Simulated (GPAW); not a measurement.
# Near-edge structure at the N K edge of ZrBrN (Pmmn)

What does one-electron theory with a core hole give for the N K edge of ZrBrN (Pmmn)?

Program: GPAW 26.7.0. Level of theory: X-ray absorption from dipole matrix elements to empty bands, plane-wave PAW LDA. Results are calculated unless marked as measured.

## 1. Starting point

Symmetry: Pmmn, No. 59, orthorhombic system. The conventional cell has a = 3.581 Å, b = 4.116 Å, c = 8.701 Å, α = 90.00°, β = 90.00°, γ = 90.00°. Zr has 4 N at 2.12 Å and 2 Br at 2.85 Å nearest. Br has 2 Zr at 2.85 Å nearest. N has 4 Zr at 2.12 Å nearest. Farther neighbours and most contacts between anions are not listed.

Coordinates:

```xyz
6
Lattice="3.5810 0.0000 0.0000 0.0000 4.1160 0.0000 0.0000 0.0000 8.7010" Properties=species:S:1:pos:R:3 pbc="T T T"
Zr    1.7905    0.0000    7.8744
Zr    0.0000    2.0580    0.8266
Br    0.0000    0.0000    5.6557
Br    1.7905    2.0580    3.0454
N     0.0000    0.0000    0.3045
N     1.7905    2.0580    8.3965
```

## 2. The field without a hole

The ground state comes first: it tells whether the system has a gap, which decides how the excited electron is treated.

Input file scf.py:

```python
import numpy as np
from ase import Atoms
from ase.parallel import parprint, paropen
from gpaw import GPAW, PW, FermiDirac, Mixer, MixerDif, setup_paths
from gpaw.test import gen
setup_paths.insert(0, '.')
gen('N', name='nch1s', xcname='LDA', corehole=(1, 0, 0), write_xml=True)
from gpaw.mpi import world
world.barrier()

atoms = Atoms('Zr2Br2N2',
    cell=[[3.581, 0, 0],
     [0, 4.116, 0],
     [0, 0, 8.701]],
    scaled_positions=[[0.5, 0, 0.905],
     [0, 0.5, 0.095],
     [0, 0, 0.65],
     [0.5, 0.5, 0.35],
     [0, 0, 0.035],
     [0.5, 0.5, 0.965]],
    pbc=True)
atoms.calc = calc = GPAW(legacy_gpaw=True, mode=PW(500), xc='LDA', setups={4: 'nch1s'},
    kpts={'size': (7, 6, 3), 'gamma': True}, occupations=FermiDirac(0.05),
    charge=0, mixer=Mixer(0.1, 5, 50), maxiter=150,
    convergence={'density': 0.0001}, txt='scf.txt')
energy = atoms.get_potential_energy() + calc.get_reference_energy()
ef = calc.get_fermi_level()
out = dict(energy=energy, fermi=ef, forces=atoms.get_forces().tolist())
parprint(f'all-electron energy {energy:.4f} eV, Fermi level {ef:.4f} eV')
ev = np.array([[calc.get_eigenvalues(k, s) for k in range(len(calc.get_ibz_k_points()))] for s in range(calc.get_number_of_spins())])
out['homo'], out['lumo'], out['counts'] = ev[ev < ef].max(), ev[ev > ef].min(), sorted(set((ev < ef).sum((0, 2)).tolist()))
out['filled'] = (ev[:, 0] < ef).sum(1).tolist()
import json
with paropen('out.json', 'w') as f:
    json.dump(out, f)
```

Launch:

```console
OMP_NUM_THREADS=1 mpirun -n 4 gpaw python scf.py
```

Numbers of over 12 decimals in the logs are rounded to 6 here.

Log:

```text
Input parameters:
  convergence: {density: 0.0001}
  kpts: {gamma: True,
         size: (7, 6, 3)}
  maxiter: 150
  mixer: {backend: pulay,
          beta: 0.1,
          method: separate,
          nmaxold: 5,
          weight: 50}
  mode: {ecut: 500.0,
         name: pw}
  occupations: {fixmagmom: False,
                name: fermi-dirac,
                width: 0.05}
  setups: {4: nch1s}

Initialize ...

[... PAW data sets ...]

Reference energy: -340139.963055  # eV

Spin-paired calculation

[... convergence settings ...]
Symmetries present (total): 4
  [... symmetry matrices ...]

126 k-points: 7 x 6 x 3 Monkhorst-Pack grid + [0.000000,1/12,0.000000]
32 k-points in the irreducible part of the Brillouin zone
       k-points in crystal coordinates                weights
   0:     0.00000000    0.00000000    0.00000000          1/126
   1:     0.00000000    0.00000000    0.33333333          2/126
   2:     0.00000000    0.16666667    0.00000000          2/126
   3:     0.00000000    0.16666667    0.33333333          4/126
   4:     0.00000000    0.33333333    0.00000000          2/126
   5:     0.00000000    0.33333333    0.33333333          4/126
   6:     0.00000000    0.50000000    0.00000000          1/126
   7:     0.00000000    0.50000000    0.33333333          2/126
   8:     0.14285714    0.00000000    0.00000000          2/126
   9:     0.14285714    0.00000000    0.33333333          4/126
          ...
  31:     0.42857143    0.50000000    0.33333333          4/126

Wave functions: Plane wave expansion
  Cutoff energy: 500.000 eV
  Number of coefficients (min, max): 3210, 3281
  Pulay-stress correction: 0.000000 eV/Ang^3 (de/decut=0.000000)
  Using FFTW library
  Wavefunction extrapolation:
    Improved wavefunction reuse through dual PAW basis

Occupation numbers: Fermi-Dirac:
  width: 0.0500  # eV

Eigensolver
   Davidson(niter=2)

Densities:
  Coarse grid: 20*24*45 grid
  Fine grid: 40*48*90 grid
  Total Charge: 0.000000

Density mixing:
  Method: separate
  Backend: pulay
  Linear mixing parameter: 0.1
  old densities: 5
  Width of damping distribution: 1.1
  Damping of long wavelength oscillations: 50

[... Hamiltonian set-up ...]
Number of atoms: 6
Number of atomic orbitals: 42
Number of bands in calculation: 33
Number of valence electrons: 48
Bands to converge: occupied

... initialized

Initializing position-dependent things.

Density initialized from atomic densities
Creating initial wave functions:
  33 bands from LCAO basis set

Positions:
   0 Zr     1.790500    0.000000    7.874405    ( 0.0000,  0.0000,  0.0000)
   1 Zr     0.000000    2.058000    0.826595    ( 0.0000,  0.0000,  0.0000)
   2 Br     0.000000    0.000000    5.655650    ( 0.0000,  0.0000,  0.0000)
   3 Br     1.790500    2.058000    3.045350    ( 0.0000,  0.0000,  0.0000)
   4 N      0.000000    0.000000    0.304535    ( 0.0000,  0.0000,  0.0000)
   5 N      1.790500    2.058000    8.396465    ( 0.0000,  0.0000,  0.0000)

Unit cell:
           periodic     x           y           z      points  spacing
  1. axis:    yes    3.581000    0.000000    0.000000    20     0.1790
  2. axis:    yes    0.000000    4.116000    0.000000    24     0.1715
  3. axis:    yes    0.000000    0.000000    8.701000    45     0.1934

  Lengths:   3.581000   4.116000   8.701000
  Angles:   90.000000  90.000000  90.000000

Effective grid spacing dv^(1/3) = 0.1811

iter:   1   -54.219294
iter:   2   -50.722345   -0.54  -0.94
iter:   3   -48.152111   -0.20  -1.05
iter:   4   -48.322648   -1.36  -1.42
iter:   5   -48.166065   -2.12  -1.40
iter:   6   -48.184598   -0.96  -1.57
iter:   7   -48.008719   -1.77  -1.85
iter:   8   -48.034336   -2.29  -2.35
iter:   9   -48.004598   -2.56  -2.23
iter:  10   -48.004897   -3.27  -3.01
iter:  11   -48.004913c  -4.45  -3.14
iter:  12   -48.004842c  -5.50  -3.23
iter:  13   -48.004762c  -4.52  -3.37
iter:  14   -48.004756c  -6.07  -3.95
iter:  15   -48.004755c  -6.61  -4.06c
iter:  16   -48.004757c  -6.11  -4.14c
iter:  17   -48.004754c  -6.90  -4.27c
iter:  18   -48.004754c  -7.19  -4.59c
iter:  19   -48.004754c  -7.85c -4.76c

Converged after 19 iterations.

Dipole moment: (-0.000000, 0.000000, 0.000006) |e|*Ang

Energy contributions relative to reference atoms: (reference = -340139.963055)

Kinetic:        +26.658543
Potential:      -32.633661
External:        +0.000000
XC:             -42.317848
Entropy (-ST):   -0.000000
Local:           +0.288212
SIC:             +0.000000
--------------------------
Free energy:    -48.004754
Extrapolated:   -48.004754

Showing only first 2 kpts
 Kpt  Band  Eigenvalues  Occupancy
  0    22      3.55619    2.00000
  0    23      3.56930    2.00000
  0    24      5.06694    0.00000
  0    25      7.05705    0.00000

  1    22      3.41955    2.00000
  1    23      3.50802    2.00000
  1    24      5.06700    0.00000
  1    25      7.06974    0.00000

Fermi level: 4.31556

Gap: 1.498 eV
Transition (v -> c):
  (s=0, k=0, n=23, [0.00, 0.00, 0.00]) -> (s=0, k=0, n=24, [0.00, 0.00, 0.00])
No difference between direct/indirect transitions

Forces in eV/Ang:
  0 Zr    0.00000    0.00000   -1.43837
  1 Zr    0.00000    0.00000    1.43844
  2 Br    0.00000    0.00000    1.17209
  3 Br    0.00000    0.00000   -1.17214
  4 N     0.00000    0.00000   -0.31061
  5 N     0.00000    0.00000    0.31056
Scalar-relativistic atomic LDA calculation for N (Nitrogen, Z=7)
Core hole in 1s state (1s occupation: 2.0)
300 radial gridpoints.
|------------------------------------------------|
|------------------------------------------------|
[... the atom generator's iteration count ...]

Energy contributions:
-------------------------
Kinetic:      +53.816217
XC:            -6.142385
Potential:   -101.727472
-------------------------
Total:        -54.053639

state      eigenvalue         ekin         rmax
-----------------------------------------------
1s^2.0 :   -14.019608    21.782698        0.149
2s^2.0 :    -0.676924     2.368146        1.016
2p^3.0 :    -0.265967     1.838177        0.965
-----------------------------------------------
(units: Bohr and Hartree)

Generating PAW setup
Kinetic energy of the core from tauc = 43.592016
Cutoffs:
rc(s)=1.140
rc(p)=1.000
rc(d)=1.090
rc(vbar)=1.120
rc(comp)=1.090
rc(nct)=1.140

Kinetic energy of the core states: 43.565395
Charge: 0.0
Core electrons: 2.0
Valence electrons: 5.0
Pseudo-core charge: 0.013034
Shape function alpha=8.417
Pseudo-electron charge 5.012684
state    eigenvalue         norm
--------------------------------
2s(2) :    -0.676924     1.071713
*s    :     0.323076
2p(3) :    -0.265967     0.952074
*p    :     0.734033
*d    :     0.000000
--------------------------------

Diagonalizing with gridspacing h=0.050

state   all-electron     PAW
-------------------------------
2s:      -0.676924    -0.677975
2p:      -0.265967    -0.268121
*d:                    0.048644
*f:                    0.076426
-------------------------------
all-electron energy -340187.9678 eV, Fermi level 4.3156 eV
```

It took 41 s on 4 MPI ranks of Arm Neoverse N1, shared host; peak memory 0.23 GiB.

The mesh shows a gap of 1.50 eV, so the hole is first treated in a charged cell, without the excited electron.

## 3. Spectrum without a core hole, N atom 5

Without a hole the spectrum is the empty density of states of the right symmetry on the absorber, weighted by matrix elements. It needs only the small cell and serves as the baseline. The data set with a hole of occupation 0 only carries the core orbital.

The absorber has 4 Zr at 2.12 Å (4-fold, site symmetry mm2).

Input file xas.py:

```python
import numpy as np
from ase import Atoms
from ase.parallel import parprint, paropen
from gpaw import GPAW, PW, FermiDirac, Mixer, MixerDif, setup_paths
from gpaw.test import gen
setup_paths.insert(0, '.')
gen('N', name='nch1s', xcname='LDA', corehole=(1, 0, 0), write_xml=True)
from gpaw.mpi import world
world.barrier()

atoms = Atoms('Zr2Br2N2',
    cell=[[3.581, 0, 0],
     [0, 4.116, 0],
     [0, 0, 8.701]],
    scaled_positions=[[0.5, 0, 0.905],
     [0, 0.5, 0.095],
     [0, 0, 0.65],
     [0.5, 0.5, 0.35],
     [0, 0, 0.035],
     [0.5, 0.5, 0.965]],
    pbc=True)
atoms.calc = calc = GPAW(legacy_gpaw=True, mode=PW(500), xc='LDA', setups={4: 'nch1s'},
    kpts={'size': (7, 6, 3), 'gamma': True}, occupations=FermiDirac(0.02),
    charge=0, mixer=Mixer(0.1, 5, 50), maxiter=150,
    convergence={'density': 0.0001}, txt='scf.txt')
energy = atoms.get_potential_energy() + calc.get_reference_energy()
ef = calc.get_fermi_level()
out = dict(energy=energy, fermi=ef, forces=atoms.get_forces().tolist())
parprint(f'all-electron energy {energy:.4f} eV, Fermi level {ef:.4f} eV')
ev = np.array([[calc.get_eigenvalues(k, s) for k in range(len(calc.get_ibz_k_points()))] for s in range(calc.get_number_of_spins())])
out['homo'], out['lumo'], out['counts'] = ev[ev < ef].max(), ev[ev > ef].min(), sorted(set((ev < ef).sum((0, 2)).tolist()))
out['filled'] = (ev[:, 0] < ef).sum(1).tolist()

from ase.units import Ha
from gpaw.xas import dipole_matrix_elements
nb = int(calc.get_number_of_electrons() / 2) + 89
top, nb = nb, nb + 8 + nb // 12
nscf = calc.fixed_density(kpts={'size': (4, 4, 2), 'gamma': True}, nbands=nb,
    convergence={'bands': top, 'eigenstates': 1e-5}, maxiter=60, txt='nscf.txt')
cell = atoms.cell.array
ops = [cell.T @ U.T @ np.linalg.inv(cell.T) for U in nscf.wfs.kd.symmetry.op_scc]
filled = [24]  # bands filled in the ground state, by spin
E = np.arange(-25, 34, 0.1)
fwhm = np.interp(E, [4, 25], [0.9, 3.5])
Y, X, zero, highest = 0, 0, 1e9, 1e9
for spin in range(nscf.get_number_of_spins()):
    wfs = nscf.wfs
    A = dipole_matrix_elements(wfs.setups[4])
    eps = np.zeros((wfs.kd.nibzkpts, nb))
    d = np.zeros((3, A.shape[1], wfs.kd.nibzkpts, nb), complex)
    for kpt in wfs.kpt_u:
        if kpt.s == spin and 4 in kpt.P_ani:
            eps[kpt.k] = kpt.eps_n * Ha
            d[:, :, kpt.k] = (kpt.weight * wfs.nspins / 2) ** 0.5 * np.inner(A, kpt.P_ani[4])
    world.sum(eps)
    world.sum(d)
    T = np.einsum('amkn,bmkn->abkn', d, d.conj()).real
    T = sum(np.einsum('ai,ijkn,bj->abkn', R, T, R) for R in ops) / len(ops)
    empty = np.ones_like(eps, bool) & (np.arange(nb) >= filled[spin])
    zero, highest = min(zero, eps[empty].min()), min(highest, eps[:, top - 1].min())
    lines = [(eps, T, empty)] if spin == 0 else lines + [(eps, T, empty)]
for eps, T, empty in lines:
    f = np.einsum('aakn->akn', T).reshape(3, -1)
    x = eps.ravel() - zero
    w = np.interp(x, E, fwhm) / 2.35482
    g = np.exp(-0.5 * ((E[:, None] - x) / w) ** 2) / (w * (2 * np.pi) ** 0.5)
    Y = Y + (f * empty.ravel()) @ g.T
    X = X + (f * ~empty.ravel()) @ g.T
out.update(E=E.round(2).tolist(), xas=Y.tolist(), xes=X.tolist(), zero=zero, valid=highest - zero, nk=len(eps), nb=nb)
for i in range(0, len(E), 10):
    parprint(f'{E[i]:7.2f}', *(f'{v:10.3e}' for v in Y[:, i]))
import json
with paropen('out.json', 'w') as f:
    json.dump(out, f)
```

Launch:

```console
OMP_NUM_THREADS=1 mpirun -n 4 gpaw python xas.py
```

Log:

```text
Input parameters:
  convergence: {density: 0.0001}
  kpts: {gamma: True,
         size: (7, 6, 3)}
  maxiter: 150
  mixer: {backend: pulay,
          beta: 0.1,
          method: separate,
          nmaxold: 5,
          weight: 50}
  mode: {ecut: 500.0,
         name: pw}
  occupations: {fixmagmom: False,
                name: fermi-dirac,
                width: 0.02}
  setups: {4: nch1s}

Initialize ...

[...]
*p    :     0.734033
*d    :     0.000000
--------------------------------

Diagonalizing with gridspacing h=0.050

state   all-electron     PAW
-------------------------------
2s:      -0.676924    -0.677975
2p:      -0.265967    -0.268121
*d:                    0.048644
*f:                    0.076426
-------------------------------
all-electron energy -340187.9678 eV, Fermi level 4.4622 eV
[...]
32.00  9.458e-05  1.133e-04  9.300e-05
  33.00  9.950e-05  1.186e-04  9.188e-05
[key lines of the parts left out:]
Converged after 19 iterations.
Dipole moment: (-0.000000, 0.000000, 0.000006) |e|*Ang
Free energy:    -48.004754
Fermi level: 4.46218
```

Run time: 1.7 min. Hardware: 4 MPI ranks; peak memory 0.32 GiB; 6.7 min of CPU time.

The N K spectrum, N atom 5, no core hole (energy from the lowest empty level; intensity scaled to a mean of 1 over the first 20 eV; polarised curves are means over the symmetry-equivalent atoms):

| E (eV) | isotropic | ε ∥ x | ε ∥ y | ε ∥ z |
| --- | --- | --- | --- | --- |
| -2.0 | 0.00 | 0.00 | 0.00 | 0.00 |
| -1.0 | 0.00 | 0.00 | 0.00 | 0.00 |
| 0.0 | 0.00 | 0.01 | 0.01 | 0.00 |
| 1.0 | 0.72 | 0.81 | 1.02 | 0.35 |
| 2.0 | 1.69 | 0.68 | 1.46 | 2.92 |
| 3.0 | 1.22 | 0.73 | 1.63 | 1.29 |
| 4.0 | 0.73 | 1.12 | 0.44 | 0.63 |
| 5.0 | 1.42 | 2.93 | 0.11 | 1.24 |
| 6.0 | 1.80 | 2.51 | 0.60 | 2.28 |
| 7.0 | 1.20 | 0.65 | 0.97 | 1.99 |
| 8.0 | 1.29 | 0.84 | 1.91 | 1.12 |
| 9.0 | 1.06 | 0.56 | 1.80 | 0.83 |
| 10.0 | 0.91 | 0.49 | 1.52 | 0.74 |
| 11.0 | 0.79 | 0.61 | 1.10 | 0.64 |
| 12.0 | 0.73 | 0.89 | 0.84 | 0.44 |
| 13.0 | 0.89 | 1.26 | 0.90 | 0.50 |
| 14.0 | 1.00 | 1.29 | 1.06 | 0.64 |
| 15.0 | 0.95 | 1.09 | 1.04 | 0.70 |
| 16.0 | 0.80 | 0.81 | 0.87 | 0.72 |
| 17.0 | 0.74 | 0.71 | 0.74 | 0.76 |
| 18.0 | 0.77 | 0.77 | 0.73 | 0.82 |
| 19.0 | 0.80 | 0.80 | 0.73 | 0.85 |
| 20.0 | 0.75 | 0.73 | 0.69 | 0.82 |
| 21.0 | 0.66 | 0.63 | 0.58 | 0.75 |
| 22.0 | 0.58 | 0.56 | 0.48 | 0.71 |
| 23.0 | 0.55 | 0.52 | 0.42 | 0.69 |
| 24.0 | 0.53 | 0.51 | 0.40 | 0.67 |
| 25.0 | 0.53 | 0.53 | 0.40 | 0.66 |
| 26.0 | 0.57 | 0.56 | 0.45 | 0.69 |
| 27.0 | 0.61 | 0.57 | 0.51 | 0.76 |
| 28.0 | 0.63 | 0.56 | 0.55 | 0.79 |
| 29.0 | 0.63 | 0.56 | 0.57 | 0.76 |
| 30.0 | 0.62 | 0.57 | 0.60 | 0.69 |
| 31.0 | 0.62 | 0.58 | 0.65 | 0.62 |
| 32.0 | 0.63 | 0.59 | 0.71 | 0.58 |

Main maxima below 24 eV (height): 1.9 eV (1.70), 5.7 eV (1.87), 8.2 eV (1.31), 14.2 eV (1.00) and 18.9 eV (0.80). A K edge sees empty p states; the first features are N p mixed into the empty d states of the Zr neighbours, and the broad ones above probably into the cations' higher empty bands.

The same matrix elements for filled bands give the N K emission of N atom 5 (ground-state approximation; energy from the lowest empty level, largest value 1):

| E (eV) | emission |
| --- | --- |
| -24.00 | 0.00 |
| -23.25 | 0.00 |
| -22.50 | 0.00 |
| -21.75 | 0.00 |
| -21.00 | 0.00 |
| -20.25 | 0.00 |
| -19.50 | 0.00 |
| -18.75 | 0.00 |
| -18.00 | 0.00 |
| -17.25 | 0.00 |
| -16.50 | 0.00 |
| -15.75 | 0.00 |
| -15.00 | 0.00 |
| -14.25 | 0.00 |
| -13.50 | 0.00 |
| -12.75 | 0.00 |
| -12.00 | 0.00 |
| -11.25 | 0.00 |
| -10.50 | 0.00 |
| -9.75 | 0.00 |
| -9.00 | 0.00 |
| -8.25 | 0.00 |
| -7.50 | 0.00 |
| -6.75 | 0.04 |
| -6.00 | 0.32 |
| -5.25 | 0.75 |
| -4.50 | 0.82 |
| -3.75 | 0.35 |
| -3.00 | 0.46 |
| -2.25 | 0.52 |
| -1.50 | 0.12 |
| -0.75 | 0.01 |
| 0.00 | 0.00 |
| 0.75 | 0.00 |
| 1.50 | 0.00 |
| 2.25 | 0.00 |
| 3.00 | 0.00 |

Emission maxima: -4.8 eV (1.00) and -2.4 eV (0.58).

## 4. Supercell without a hole, the energy reference

The photon energy needs a difference of total energies, so the cell and mesh of the coming hole run are first run without a hole.

Changes to scf.py since step 2:

```diff
@@ -10,15 +10,33 @@
 
-atoms = Atoms('Zr2Br2N2',
-    cell=[[3.581, 0, 0],
-     [0, 4.116, 0],
-     [0, 0, 8.701]],
-    scaled_positions=[[0.5, 0, 0.905],
-     [0, 0.5, 0.095],
-     [0, 0, 0.65],
-     [0.5, 0.5, 0.35],
-     [0, 0, 0.035],
-     [0.5, 0.5, 0.965]],
+atoms = Atoms('Zr8Br8N8',
+    cell=[[0, -8.232, 0],
+     [7.162, -4.116, 0],
+     [0, 4.116, 8.701]],
+    scaled_positions=[[0.3275, 0.25, 0.905],
+     [0.8275, 0.25, 0.905],
+     [0.5775, 0.75, 0.905],
+     [0.0775, 0.75, 0.905],
+     [0.7975, 0, 0.095],
+     [0.2975, 0, 0.095],
+     [0.0475, 0.5, 0.095],
+     [0.5475, 0.5, 0.095],
+     [0.325, 0, 0.65],
+     [0.825, 0, 0.65],
+     [0.575, 0.5, 0.65],
+     [0.075, 0.5, 0.65],
+     [0.8, 0.25, 0.35],
+     [0.3, 0.25, 0.35],
+     [0.05, 0.75, 0.35],
+     [0.55, 0.75, 0.35],
+     [0.0175, 0, 0.035],
+     [0.5175, 0, 0.035],
+     [0.2675, 0.5, 0.035],
+     [0.7675, 0.5, 0.035],
+     [0.1075, 0.25, 0.965],
+     [0.6075, 0.25, 0.965],
+     [0.3575, 0.75, 0.965],
+     [0.8575, 0.75, 0.965]],
     pbc=True)
-atoms.calc = calc = GPAW(legacy_gpaw=True, mode=PW(500), xc='LDA', setups={4: 'nch1s'},
-    kpts={'size': (7, 6, 3), 'gamma': True}, occupations=FermiDirac(0.05),
+atoms.calc = calc = GPAW(legacy_gpaw=True, mode=PW(500), xc='LDA', setups={16: 'nch1s'},
+    kpts={'size': (2, 2, 2), 'gamma': True}, occupations=FermiDirac(0.02),
     charge=0, mixer=Mixer(0.1, 5, 50), maxiter=150,
```

Launch:

```console
OMP_NUM_THREADS=1 mpirun -n 4 gpaw python scf.py
```

Log:

```text
Input parameters:
  convergence: {density: 0.0001}
  kpts: {gamma: True,
         size: (2, 2, 2)}
  maxiter: 150
  mixer: {backend: pulay,
          beta: 0.1,
          method: separate,
          nmaxold: 5,
          weight: 50}
  mode: {ecut: 500.0,
         name: pw}
  occupations: {fixmagmom: False,
                name: fermi-dirac,
                width: 0.02}
  setups: {16: nch1s}

Initialize ...

[...]
<dir> UserWarning: Initial realspace grid (45,45,50) inconsistent with symmetries.
  warnings.warn(
<dir> UserWarning: Using symmetrized grid: (50,50,50).

  warnings.warn('Using symmetrized grid: ({},{},{}).\n'.format(*N_c))
<dir> UserWarning: Initial realspace grid (45,45,50) inconsistent with symmetries.
  warnings.warn(
<dir> UserWarning: Using symmetrized grid: (50,50,50).

  warnings.warn('Using symmetrized grid: ({},{},{}).\n'.format(*N_c))
all-electron energy -1360751.8125 eV, Fermi level 4.6159 eV
[key lines of the parts left out:]
Converged after 19 iterations.
Dipole moment: (-0.000000, 51.008064, 0.000004) |e|*Ang
Free energy:   -191.960231
Fermi level: 4.61591
```

Wall time 4.1 min (4 MPI ranks); peak memory 0.43 GiB.

Reference energy: -1360751.812 eV with the cores included.

(Part 1 of 3 ends here.)

[Banner, clock and machine lines of the logs are left out without a mark of their own.]

[Logs are printed without paths, hosts, clocks, repeated set-up lines and the standing remarks that a program may print on its own settings, such as how far it seeks lower states.]

[Hosts, paths, dates, database ids (printed as entryN), source tags and the programs' standing remarks are cut or masked in the printed files.]

[Lists of maxima count a maximum above −3 eV only where it reaches 4 % of the highest in the window and stands out from its surroundings by 2 % of it (1.5 % where it reaches 55 %); shoulders and weaker maxima are passed over, and of the rest the first, up to two pre-edge ones and the few strongest are named.]
